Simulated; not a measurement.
## TeWSe monolayer, Janus under uniaxial strain along a, the zigzag direction, with the width clamped

Wanted: the shifts of the zone-centre modes of TeWSe monolayer, Janus with strain.

Program: an electronic-structure code. Level of theory: DFT PBEsol, scalar-relativistic, plane waves, PAW; PAW set soft_1. Results are calculated unless marked as measured.

**1. Starting point**

The cell holds 3 atoms: 1 W, 1 Se and 1 Te. Cell: a = 3.300 Å, b = 3.300 Å, c = 30.400 Å, α = 90.0°, β = 90.0°, γ = 120.0°. Vacuum lies along c. The height across the vacuum is the one that the program set for its solve, not the one typed.

**2. A rough relaxation first**

The start is far from rest, so a relaxation with loose tolerances brings it close first. The program lengthens the typed cell of 20.0 Å along the normal to 30.4 Å, as its cut-off of the electrostatics needs, and moves no atom.

input.yaml

```yaml
crystal:
  lattice:
    - [3.3, 0.0, 0.0]
    - [-1.65, 2.85788, 0.0]
    - [0.0, 0.0, 20.0]
  atoms:
    - { symbol: W, position: [0.333333, 0.666667, 0.5] }
    - { symbol: Se, position: [0.666667, 0.333333, 0.58] }
    - { symbol: Te, position: [0.666667, 0.333333, 0.415] }
  periodic: [true, true, false]
kpoints:
  mp_grid: { grid: [9, 9, 1] }
hamiltonian:
  xc: pbesol
  pseudopotentials: { kind: paw, paw: { folder: soft_1 }, xc_functional: pbe }
scf:
  occupations: { method: gaussian, width: 0.1 }
output:
  forces: true
  stress: true
  eigenvalues: true
relax:
  adjacent_minimum: "off"
  f_tol: 0.05
  max_steps: 80
  cell: { stress_2d_tol: 0.02 }
```

Command:

```console
$ dft run input.yaml --threads 4 --pin off --max-ram 16384MiB --backend cpu --events-out ev --progress --plain --runs-dir out
```

Numbers of over 12 decimals in the logs are rounded to 6 here.

What it wrote:

```text
[...]
F+E_penalty+E_count = -22584.27676872 eV   max|allowed force component| = 6.721e-3 eV/Å   (the final SCF, on the basis selected at the relaxed cell)
  cell:  # Å, volume = 301.0540 Å³
    - [3.381583, 0, 0]
    - [-1.690792, 2.928537, 0]
    - [0, 0, 30.4]
  atoms:
    - { symbol: W, position: [0.333333, 0.666667, 0.330586] }
    - { symbol: Se, position: [0.666667, 0.333333, 0.383845] }
    - { symbol: Te, position: [0.666667, 0.333333, 0.269122] }
[key lines of the parts left out:]
SCF converged after 10 iterations
Free energy (F): -22584.276769 eV
Fermi energy:    -4.245606 eV
P = ½ c Tr σ = -0.0195 N/m
```

Wall time 25 s (4 threads of Arm Neoverse V1, shared host); peak memory 0.64 GiB; 93 s of CPU time.

The steps of the relaxation:

```
step  energy less that of the first step (eV)  largest force component (eV/Å)  volume (Å³)
   1                                   0.0000                          3.8603       286.70
   2                                  -0.3586                          1.4522       291.50
   3                                  -0.3979                          0.7871       292.78
   4                                  -0.4305                          0.0951       306.82
   5                                  -0.4386                          0.0321       301.36
   6                                  -0.4387                          0.0063       301.05
  7*                                  -0.4396                          0.0067       301.05
```

Relaxation steps marked * repeat the geometry before them on a plane-wave basis chosen anew for their cell, so energy and pressure can jump there.

Forces are held to the 6 operations that the run works with; a distortion that breaks them can't arise in this run.

```
cell as run  before  after  change
      a (Å)   3.300  3.382  +2.5 %
      b (Å)   3.300  3.382  +2.5 %
```

The atoms that moved most (Å, along periodic axes as changes of fractional coordinates times the final cell, across vacuum about the mean position):

```
atom     dx     dy      dz  length
 Te3  0.000  0.000  -0.119   0.119
 Se2  0.000  0.000   0.069   0.069
  W1  0.000  0.000   0.050   0.050
```

Final coordinates:

```
W Se Te
1.0
     3.38158    0.00000    0.00000
    -1.69079    2.92854    0.00000
     0.00000    0.00000   30.40000
W Se Te
1 1 1
Direct
  0.33333 0.66667 0.33059
  0.66667 0.33333 0.38385
  0.66667 0.33333 0.26912
```

This step gave:

```
gap on the k-mesh : 1.499 eV
area per atom     : 3.301 Å²
```

The relaxation ends with a largest force component of 0.0067 eV/Å.

**3. Bringing the structure to rest**

The cell and atoms are relaxed, since residual forces and stress would shift the frequencies.

input.yaml

```yaml
crystal:
  lattice:
    - [3.3815833138, 0.0, 0.0]
    - [-1.6907916569, 2.9285370548, 0.0]
    - [0.0, 0.0, 30.4]
  atoms:
    - { symbol: W, position: [0.3333333333, 0.6666666667, 0.3305859827] }
    - { symbol: Se, position: [0.6666666667, 0.3333333333, 0.383845016] }
    - { symbol: Te, position: [0.6666666667, 0.3333333333, 0.2691216328] }
  periodic: [true, true, false]
kpoints:
  mp_grid: { grid: [9, 9, 1] }
hamiltonian:
  xc: pbesol
  pseudopotentials: { kind: paw, paw: { folder: soft_1 }, xc_functional: pbe }
scf:
  occupations: { method: gaussian, width: 0.02 }
output:
  forces: true
  stress: true
  eigenvalues: true
  write_density: true
  write_potential: true
  elf: true
  volumetric_format: npy
relax:
  adjacent_minimum: "off"
  f_tol: 0.005
  max_steps: 80
  cell: { stress_2d_tol: 0.02 }
```

What it wrote:

```text
[...]
Crystal: 3 atoms, lattice volume = 301.054 Å³
Basis set: ecut = 420 eV, 5921 PW (Γ), exchange–correlation on 48×48×432 points (8 copies of the dense FFT grid, shifted against one another)
Bands: 28, of which v1, the nominal top of the filled ones, is band 23 counted from 1 (22 counted from 0)
Symmetry: 6 space group operations
[...]
k-points: 12 of 81 (time reversal used)
[...]
SCF iter   1: F=—  HF=-22584.725172 eV  |F-HF|=—  |Δ(HF+E_count)|=         —  Δρ=1.49e-2  dr2=2.50e0  ethr=3.10e-3  ⟨swp⟩=19.0  Hψ=2797  notcnv=0
[...]
SCF iter  10: F=-22584.276769 eV  HF=-22584.276769 eV  |F-HF|=6.48e-9  |Δ(HF+E_count)|=   1.96e-7  Δρ=1.89e-6  dr2=1.93e-8  ethr=2.17e-10  ⟨swp⟩=29.1  Hψ=3561  notcnv=0
SCF 1 converged in 10 iterations: F = -22584.276769 eV  dr2 = 1.93e-8
[...]
relax step   1: F+E_penalty+E_count = -22584.27676871 eV  Δ(F+E_penalty+E_count) = +0.000e0 eV  max|allowed force component| = 6.710e-3 eV/Å  Δτ_max = 0.0000 Å  P = -0.019 N/m  Ω = 301.054 Å³  fix = [c, alpha, beta]  reactions: c +0.000 N/m  (10 SCF iters, dr2 threshold 1.00e-7 eV, accepted)
Crystal: 3 atoms, lattice volume = 301.019 Å³
[...]
SCF iter   7: F=-22584.276767 eV  HF=-22584.276767 eV  |F-HF|=5.60e-10  |Δ(HF+E_count)|=  6.26e-10  Δρ=1.49e-7  dr2=4.03e-11  ethr=6.12e-12  ⟨swp⟩=14.7  Hψ=2812  notcnv=0
SCF 2 converged in 7 iterations: F = -22584.276767 eV  dr2 = 4.03e-11
relax step   2: F+E_penalty+E_count = -22584.27676738 eV  Δ(F+E_penalty+E_count) = +1.335e-6 eV  max|allowed force component| = 1.007e-2 eV/Å  Δτ_max = 0.0008 Å  P = +0.020 N/m  Ω = 301.019 Å³  energy of the carried Pulay correction = +2.043e-6 eV  fix = [c, alpha, beta]  (7 SCF iters, dr2 threshold 2.81e-9 eV, rejected (line search))
Crystal: 3 atoms, lattice volume = 301.009 Å³
[...]
SCF iter  10: F=-22584.276773 eV  HF=-22584.276773 eV  |F-HF|=2.55e-11  |Δ(HF+E_count)|=  7.28e-11  Δρ=5.26e-9  dr2=5.57e-13  ethr=1.00e-12  ⟨swp⟩=11.2  Hψ=2027  notcnv=0
SCF 3 converged in 10 iterations: F = -22584.276773 eV  dr2 = 5.57e-13
relax step   3: F+E_penalty+E_count = -22584.27677344 eV  Δ(F+E_penalty+E_count) = -4.729e-6 eV  max|allowed force component| = 6.061e-4 eV/Å  Δτ_max = 0.0002 Å  P = +0.001 N/m  Ω = 301.009 Å³  energy of the carried Pulay correction = +2.641e-6 eV  fix = [c, alpha, beta]  reactions: c +0.000 N/m  (10 SCF iters, accepted)
[...]
SCF iter   1: F=—  HF=-22584.276772 eV  |F-HF|=—  |Δ(HF+E_count)|=         —  Δρ=4.62e-7  dr2=5.97e-10  ethr=6.86e-8  ⟨swp⟩=7.9  Hψ=4358  notcnv=0
eigensolver tolerance schedule: the retry pair's looser diagonalisation over-reported the residual by 52878.15 of it (diagonalisation noise at an unbounded share of the residual, at the tolerance the schedule requests for it); recorded, not acted on — ethr = c·dr2/N_el stays at c = 1.0e-1
[...]
SCF iter   2: F=—  HF=-22584.276771 eV  |F-HF|=—  |Δ(HF+E_count)|=   1.24e-6  Δρ=3.47e-7  dr2=1.17e-9  ethr=1.30e-12  ⟨swp⟩=7.3  Hψ=1457  notcnv=0
[...]
SCF iter   7: F=-22584.276771 eV  HF=-22584.276771 eV  |F-HF|=7.28e-12  |Δ(HF+E_count)|=  3.64e-12  Δρ=2.16e-8  dr2=1.85e-12  ethr=1.00e-12  ⟨swp⟩=7.2  Hψ=1702  notcnv=0
SCF 4 converged in 7 iterations: F = -22584.276771 eV  dr2 = 1.85e-12
relax step   4: F+E_penalty+E_count = -22584.27677095 eV  Δ(F+E_penalty+E_count) = +2.491e-6 eV  max|allowed force component| = 6.065e-4 eV/Å  Δτ_max = 0.0000 Å  P = +0.001 N/m  Ω = 301.009 Å³  fix = [c, alpha, beta]  reactions: c +0.000 N/m  stress off target by 1.13e-3 N/m on what of the cell is left free  SCF on the basis re-selected at this cell (its energy is not comparable with the rows above)  (7 SCF iters)
basis re-selected at this cell: Δ(F+E_penalty+E_count) = +2.491e-6 eV, ΔP = -0.000 N/m vs the last step (what re-selecting the basis moved, of the pressure what is left beyond the Pulay correction that the steps carried, after the strain that the cell walked since its last selection, with what the two solves' SCF thresholds leave and, on support functions, any second-order correction that the steps lacked; it is no m [...]
SCF converged after 7 iterations
Free energy (F): -22584.276771 eV
[...]
Internal energy: -22584.276771 eV  (E = F + TS)
E sigma→0 (E₀):  -22584.276771 eV
Fermi energy:    -4.245761 eV
[...]
--- Forces (eV/Å), atoms counted from 1 ---
  atom   1  W      0.00000000     0.00000000     0.00060654
  atom   2  Se     0.00000000     0.00000000    -0.00034509
  atom   3  Te     0.00000000     0.00000000    -0.00026135
  max |Σ_I F_I| component: 1.01e-7 eV/Å
--- 2D stress c σ (N/m, compression-positive) ---
        0.001133       0.000000       0.000000
        0.000000       0.001133       0.000000
        0.000000       0.000000       0.000000
  P = ½ c Tr σ = 0.0011 N/m
--- Band table (eV; the first three rows and the last of 12) ---
  k-point 0: bands = [... 19 lower, -7.1710, -5.7773, -5.7773, -5.2573, -1.9887 (-1.9887°), -1.9887 (-1.9887°), -1.1522, -1.1522, ... 1 higher]
  k-point 1: bands = [... 19 lower, -7.0702, -6.0116, -5.9850, -5.2701, -2.4288, -2.0638 (-2.0638°), -1.9537 (-1.9537°), -1.2673, ... 1 higher]
  k-point 2: bands = [... 19 lower, -7.0789, -6.4984, -6.1014, -5.6475, -3.1485, -2.3652, -2.2918, -1.0141, ... 1 higher]
  k-point 11: bands = [... 19 lower, -8.4133, -8.2951, -7.0513, -4.9952, -3.4963, -2.5619, -1.6163, -0.2105, ... 1 higher]
  ° read free of the cell's end (the report's vacuum.weakly_bound_levels)
--- Relaxed structure (3 steps of the walk, 2 accepted, 1 SCFs on fresh bases) ---
[...]
cell:  # Å, volume = 301.0089 Å³
    - [3.381330, 0.0, 0.0]
    - [-1.690665, 2.928318, 0.0]
    - [0.0, 0.0, 30.4]
  atoms:
    - { symbol: W, position: [0.333333, 0.666667, 0.330588] }
    - { symbol: Se, position: [0.666667, 0.333333, 0.383837] }
    - { symbol: Te, position: [0.666667, 0.333333, 0.269127] }
```

Wall time 15 s (4 threads); peak memory 0.65 GiB.

Little changed from the start: no atom moved by 0.005 Å and no cell edge by 0.1 %.

Electrostatic potential energy in the ac plane at fractional y = 0.333, with atoms of Se and Te within 0.2 Å of it. With pseudopotentials it is smooth inside the atoms' cores, unlike the true potential.

Ten even steps from '_' (-23 eV) to '@' (0 eV), each cell a mean:
```
@@@@@@@@@@@@@@@@@@@@@@@@@@@@@@@@@@
@@@@@@@@@@@@@@@@@@@@@@@@@@@@@@@@@@
@@@@@@@@@@@@@@@@@@@@@@@@@@@@@@@@@@
@@@@@@@@@@@@@@@@@@@@@@@@@@@@@@@@@@
@@@@@@@@@@@@@@@@@@@@@@@@@@@@@@@@@@
@@@@@@@@@@@@@@@@@@@@@@@@@@@@@@@@@@
@@@@@@@@@@@@@@@@@@@@@@@@@@@@@@@@@@
@@@@@@@@@@@@@@@@@@@@@@@@@@@@@@@@@@
@@@@@@@@@@@@@@@@@@@@@@@@@@@@@@@@@@
@@@@@@@@@@@@@@@@@@@@@@@@@@@@@@@@@@
@@@@@@@@@@@@@@@@@@@@@@@@@@@@@@@@@@
@@@@@@@@@@@@@@@@@@@@@@@@@@@@@@@@@@
@@@@@@@@@@@@@@@@@@@@@@@@@@@@@@@@@@
@@@@@@@@@@@@@@@@@@%%%%%%%%%%@@@@@@
##%%@@@@%%%%**::..::++****++....==
**++======++**++==============++**
++++======++++++++==========++++**
++##%%%%##**--______++****==______
%%@@@@@@@@@@%%%%##**++++++++**##%%
@@@@@@@@@@@@@@@@@@@@@@@@@@@@@@@@@@
@@@@@@@@@@@@@@@@@@@@@@@@@@@@@@@@@@
@@@@@@@@@@@@@@@@@@@@@@@@@@@@@@@@@@
@@@@@@@@@@@@@@@@@@@@@@@@@@@@@@@@@@
@@@@@@@@@@@@@@@@@@@@@@@@@@@@@@@@@@
```
Columns run along a (3.4 Å; values clipped at the 3rd and 97th percentile), rows up along c (30.4 Å). Atoms in or near the plane, at fractional coordinates: Se at (0.67, 0.38), Te at (0.67, 0.27).

Valence density in the ac plane at fractional y = 0.333, with atoms of Se and Te within 0.2 Å of it. It is the smooth field of the valence electrons, not physical close to the nuclei.

Ten steps, logarithmic in the rise over the least value, from '_' (0 e/Å³) to '@' (23 e/Å³), each cell a mean:
```
__________________________________
__________________________________
__________________________________
__________________________________
__________________________________
__________________________________
__________________________________
__________________________________
__________________________________
__________________________________
__________________________________
__________________________________
__________________________________
____________________........______
....______....::--++%%@@@@##++--::
::::::::::::::::::::--====--::::::
::::::::::::::::::::::----::::::::
::..........::--==**##%%%%##++==::
______________......::::::::....__
__________________________________
__________________________________
__________________________________
__________________________________
__________________________________
```
Columns run along a (3.4 Å), rows up along c (30.4 Å). Atoms in or near the plane, at fractional coordinates: Se at (0.67, 0.38), Te at (0.67, 0.27).

ELF in the ac plane at fractional y = 0.333, with atoms of Se and Te within 0.2 Å of it. It is the smooth field of the valence electrons, not physical close to the nuclei.

Values, 24 rows by 14 columns, each cell a mean:
```
0.00 0.00 0.00 0.00 0.00 0.00 0.00 0.00 0.00 0.00 0.00 0.00 0.00 0.00
0.00 0.00 0.00 0.00 0.00 0.00 0.00 0.00 0.00 0.00 0.00 0.00 0.00 0.00
0.00 0.00 0.00 0.00 0.00 0.00 0.00 0.00 0.00 0.00 0.00 0.00 0.00 0.00
0.00 0.00 0.00 0.00 0.00 0.00 0.00 0.00 0.00 0.00 0.00 0.00 0.00 0.00
0.00 0.00 0.00 0.00 0.00 0.00 0.00 0.00 0.00 0.00 0.00 0.00 0.00 0.00
0.00 0.00 0.00 0.00 0.00 0.00 0.00 0.00 0.00 0.00 0.00 0.00 0.00 0.00
0.00 0.00 0.00 0.00 0.00 0.00 0.00 0.00 0.00 0.00 0.00 0.00 0.00 0.00
0.00 0.00 0.00 0.00 0.00 0.00 0.00 0.00 0.00 0.00 0.00 0.00 0.00 0.00
0.00 0.00 0.00 0.00 0.00 0.00 0.00 0.00 0.00 0.00 0.00 0.00 0.00 0.00
0.00 0.00 0.00 0.00 0.00 0.00 0.00 0.00 0.00 0.00 0.00 0.00 0.00 0.00
0.00 0.00 0.00 0.00 0.00 0.00 0.00 0.00 0.00 0.00 0.00 0.00 0.00 0.00
0.00 0.00 0.00 0.00 0.00 0.00 0.00 0.00 0.00 0.00 0.00 0.00 0.00 0.00
0.01 0.00 0.00 0.00 0.01 0.02 0.05 0.08 0.11 0.13 0.13 0.10 0.06 0.03
0.22 0.07 0.02 0.03 0.13 0.36 0.56 0.68 0.75 0.77 0.76 0.72 0.63 0.48
0.59 0.31 0.15 0.20 0.46 0.71 0.77 0.70 0.54 0.42 0.47 0.62 0.75 0.76
0.34 0.25 0.22 0.23 0.29 0.41 0.50 0.53 0.50 0.46 0.47 0.52 0.52 0.46
0.34 0.26 0.22 0.24 0.30 0.39 0.42 0.39 0.34 0.31 0.32 0.37 0.41 0.41
0.54 0.40 0.26 0.31 0.49 0.53 0.43 0.27 0.13 0.08 0.10 0.19 0.36 0.49
0.41 0.18 0.08 0.10 0.29 0.56 0.69 0.74 0.74 0.74 0.74 0.74 0.73 0.65
0.04 0.01 0.01 0.01 0.02 0.07 0.16 0.25 0.31 0.34 0.33 0.28 0.20 0.11
0.00 0.00 0.00 0.00 0.00 0.00 0.00 0.00 0.01 0.01 0.01 0.01 0.00 0.00
0.00 0.00 0.00 0.00 0.00 0.00 0.00 0.00 0.00 0.00 0.00 0.00 0.00 0.00
0.00 0.00 0.00 0.00 0.00 0.00 0.00 0.00 0.00 0.00 0.00 0.00 0.00 0.00
0.00 0.00 0.00 0.00 0.00 0.00 0.00 0.00 0.00 0.00 0.00 0.00 0.00 0.00
```
Columns run along a (3.4 Å), rows up along c (30.4 Å). Atoms in or near the plane, at fractional coordinates: Se at (0.67, 0.38), Te at (0.67, 0.27).

(Continued in part 2 of 3.)

[Logs are printed without paths, hosts, clocks, repeated set-up lines and the standing remarks that a program may print on its own settings, such as how far it seeks lower states.]

[Hosts, paths, dates, database ids (printed as entryN), source tags and the programs' standing remarks are cut or masked in the printed files.]
